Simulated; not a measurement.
# Ta(110) / 3 layers W(110) / Ta(110): conductance against the span of the transmission's k-mesh, part 2 of 2

Wanted: the least effort in the span of the transmission's k-mesh that serves for the transmission of Ta(110) / 3 layers W(110) / Ta(110).

unnamed code; plane-wave DFT, PBE, PAW files; ballistic transport by layer matching (Landauer), zero bias.

So far, junction conductance per cell (G₀): step 4 (rung 3) 0.849; step 5 (rung 4) 0.859. Also lead conductance per cell (G₀): step 4 1.65; step 5 1.70.

## (6) Rung 5

This rung of a ladder sets the span of the transmission's k-mesh to 100 Å.

input.yaml reads:

```yaml
crystal:
  lattice:
    - [1.65128, -2.3352625713, 0.0]
    - [1.65128, 2.3352625713, 0.0]
    - [0.0, 0.0, 27.1825129436]
  atoms:
    - { symbol: Ta, position: [0.0, 0.0, 0.042955237] }
    - { symbol: Ta, position: [0.5, 0.5, 0.128865711] }
    - { symbol: Ta, position: [0.0, 0.0, 0.214776185] }
    - { symbol: Ta, position: [0.5, 0.5, 0.300686659] }
    - { symbol: W, position: [0.0, 0.0, 0.3814428516] }
    - { symbol: W, position: [0.5, 0.5, 0.457044763] }
    - { symbol: W, position: [0.0, 0.0, 0.5326466744] }
    - { symbol: Ta, position: [0.5, 0.5, 0.613402867] }
    - { symbol: Ta, position: [0.0, 0.0, 0.699313341] }
    - { symbol: Ta, position: [0.5, 0.5, 0.785223815] }
    - { symbol: Ta, position: [0.0, 0.0, 0.871134289] }
    - { symbol: Ta, position: [0.5, 0.5, 0.957044763] }
kpoints:
  mp_grid: { grid: [12, 12, 1] }
hamiltonian:
  xc: pbe
scf:
  occupations: { method: fermi_dirac, width: 0.1 }
output:
  transmission:
    leads: [[0, 1]]
    kmesh: [38, 38]
    e_range: [-0.27, 0.27]
    de: 0.036
```

Run with:

```console
$ dft run input.yaml --threads 4 --pin off --max-ram 8192MiB --backend cpu --events-out ev --progress --plain --runs-dir out
```

Numbers of over 12 decimals in the logs are rounded to 6 here.

The program printed:

```text
[...]
Crystal: 12 atoms, lattice volume = 209.641 Å³
Basis set: ecut = 420 eV, 4117 PW (Γ)
Bands: 96, of which v1, the nominal top of the filled ones, is band 80 counted from 1 (79 counted from 0)
Symmetry: 8 space group operations
[...]
k-points: 43 of 144
[...]
--- Transmission ---
  basis      : 67 plane waves across, 46 finite elements along
  points     : 381, standing for a mesh of 38 x 38
[...]
filled         : 13.8 meV over the level at which it is neutral
    channels       : 1.701524e0 a spin
[...]
slowest decay  : 0.0249 /Å at (-0.2368, 0.0263)
  junction   : crystal 0 to crystal 0, -0.70 to 24.15 Å
    transmission   : 8.589863e-1 a spin
[...]
resistance     : 5.7385e-4 Ω µm² beyond half of each lead's own
[key lines of the parts left out:]
SCF converged after 8 iterations
Free energy (F): -120544.867729 eV
Fermi energy:    19.468380 eV
```

Wall time 4.1 min (4 threads of AMD EPYC 9R14 (Zen 4), shared host); peak memory 1.2 GiB; 12 min of CPU time.

Numbers from this step:

```
ballistic conductance of the lead                                          : 1.74e15 S/m²
estimated errors of the lead's conductance                                 : 0, 2.9, 1.1 % (band edges, k-mesh, distance from neutral)
lead conductance per cell                                                  : 1.731 G₀
conductance of the junction                                                : 8.70e14 S/m²
junction conductance per cell                                              : 0.8665 G₀
estimated errors of the junction's conductance                             : 0, 0.3, 2.2, 0.1, 0.8 % (energy step, band edges, k-mesh, leads' steps, distance from neutral)
area resistance that the stack adds (contact term taken off, spin by spin) : 0.5738 fΩ m²
```

The conductance of the junction is 8.7e14 S/m², 0.82 % over the 8.6e14 S/m² of the last finished run, within the error estimates, leads' steps apart, of 5.5 and 2.2 %.

## (7) Rung 6

This rung of a ladder sets the span of the transmission's k-mesh to 150 Å.

Changes to input.yaml since step 6:

```diff
@@ -27,3 +27,3 @@
     leads: [[0, 1]]
-    kmesh: [38, 38]
+    kmesh: [56, 56]
     e_range: [-0.27, 0.27]
```

The program printed:

```text
[...]
Crystal: 12 atoms, lattice volume = 209.641 Å³
Basis set: ecut = 420 eV, 4117 PW (Γ)
Bands: 96, of which v1, the nominal top of the filled ones, is band 80 counted from 1 (79 counted from 0)
Symmetry: 8 space group operations
[...]
k-points: 43 of 144
[...]
--- Transmission ---
  basis      : 67 plane waves across, 46 finite elements along
  points     : 813, standing for a mesh of 56 x 56
[...]
filled         : 13.5 meV over the level at which it is neutral
    channels       : 1.712054e0 a spin
[...]
slowest decay  : 0.0270 /Å at (-0.2679, 0.1071)
  junction   : crystal 0 to crystal 0, -0.70 to 24.15 Å
    transmission   : 8.584190e-1 a spin
[...]
resistance     : 5.7209e-4 Ω µm² beyond half of each lead's own
[key lines of the parts left out:]
SCF converged after 8 iterations
Free energy (F): -120544.867729 eV
Fermi energy:    19.468380 eV
```

The job ended after 8.6 min (4 threads; peak memory 1.2 GiB; 24 min of CPU time).

Numbers from this step:

- estimated errors of the lead's conductance: 0, 1.2, 0.9 % (band edges, k-mesh, distance from neutral)
- lead conductance per cell: 1.730 G₀
- conductance of the junction: 8.72e14 S/m²
- junction conductance per cell: 0.8676 G₀
- estimated errors of the junction's conductance: 0.1, 0, 1.1, 0.1, 0.9 % (energy step, band edges, k-mesh, leads' steps, distance from neutral)
- area resistance that the stack adds (contact term taken off, spin by spin): 0.5721 fΩ m²

Per spin. The transmission, zone mean by energy, zero at the Fermi level:

```
energy (eV)  transmission, zone mean
     -0.270                    0.970
     -0.234                    0.964
     -0.198                    0.955
     -0.162                    0.946
     -0.126                    0.934
     -0.090                    0.916
     -0.054                    0.897
     -0.018                    0.879
      0.018                    0.858
      0.054                    0.837
      0.090                    0.816
      0.126                    0.796
      0.162                    0.781
      0.198                    0.763
      0.234                    0.746
      0.270                    0.728
```

The conductance of the junction is 8.7e14 S/m², 0.13 % over the 8.7e14 S/m² of the last finished run, within the error estimates, leads' steps apart, of 2.2 and 1.1 %.

## (8) Cost and result by level

Times are for 4 threads of AMD EPYC 9R14 (Zen 4), shared host. The series side by side:

```
no.  rung (Å)  conductance of the junction (S/m²)  area resistance that the stack adds (contact term taken off, spin by spin) (fΩ m²)     time  memory (GiB)
  1        35                             8.53e14                                                                              0.5684     41 s           1.2
  2        60                             8.63e14                                                                              0.5719  1.7 min           1.2
  3       100                             8.70e14                                                                              0.5738  4.1 min           1.2
  4       150                             8.72e14                                                                              0.5721  8.6 min           1.2
```

The runs together. Table of transmission, zone mean by energy, zero at the Fermi level:

```
energy (eV)     35     60    100    150
     -0.270  0.968  0.965  0.969  0.970
     -0.234  0.956  0.967  0.970  0.964
     -0.198  0.949  0.960  0.956  0.955
     -0.162  0.917  0.941  0.941  0.946
     -0.126  0.902  0.926  0.936  0.934
     -0.090  0.882  0.908  0.914  0.916
     -0.054  0.867  0.887  0.892  0.897
     -0.018  0.856  0.869  0.874  0.879
      0.018  0.837  0.847  0.859  0.858
      0.054  0.826  0.833  0.837  0.837
      0.090  0.823  0.820  0.818  0.816
      0.126  0.814  0.804  0.799  0.796
      0.162  0.807  0.791  0.780  0.781
      0.198  0.795  0.775  0.763  0.763
      0.234  0.778  0.762  0.744  0.746
      0.270  0.768  0.749  0.732  0.728
```

## (9) Summary of results

- conductance, span of the transmission's k-mesh 35: 0.8525×10¹⁵ S/m²
- conductance, span of the transmission's k-mesh 60: 0.8633×10¹⁵ S/m²
- conductance, span of the transmission's k-mesh 100: 0.8705×10¹⁵ S/m²
- conductance, span of the transmission's k-mesh 150: 0.8716×10¹⁵ S/m²

**Reading.** Over the ladder the conductance spans 19 %. Distance from the last rung (150, 8.6 min): 10: 16 % in 17 s; 20: 7.9 % in 20 s; 35: 2.2 % in 41 s; 60: 0.95 % in 1.7 min; 100: 0.13 % in 4.1 min. From 60 on, every rung lies within 2 % of the last, at 20 % of its time. The area resistance, a difference of two terms and so more sensitive, spans 0.568 to 0.574 fΩ m² over the rungs at advised settings. The last rung is a reference, not a proven limit, and errors from the settings that all rungs share don't show in this ladder. Spin-orbit coupling is left out, which matters for Ta and W. Among the rungs at advised settings, the program's error estimates for the conductances, leads' steps apart, run from 1.1 to 14 %. W(110) is stretched by 4.4 % in plane to fit Ta(110), at its own atomic volume.

[Logs are printed without paths, hosts, clocks, repeated set-up lines and the standing remarks that a program may print on its own settings, such as how far it seeks lower states.]

[Hosts, paths, dates, database ids (printed as entryN), source tags and the programs' standing remarks are cut or masked in the printed files.]
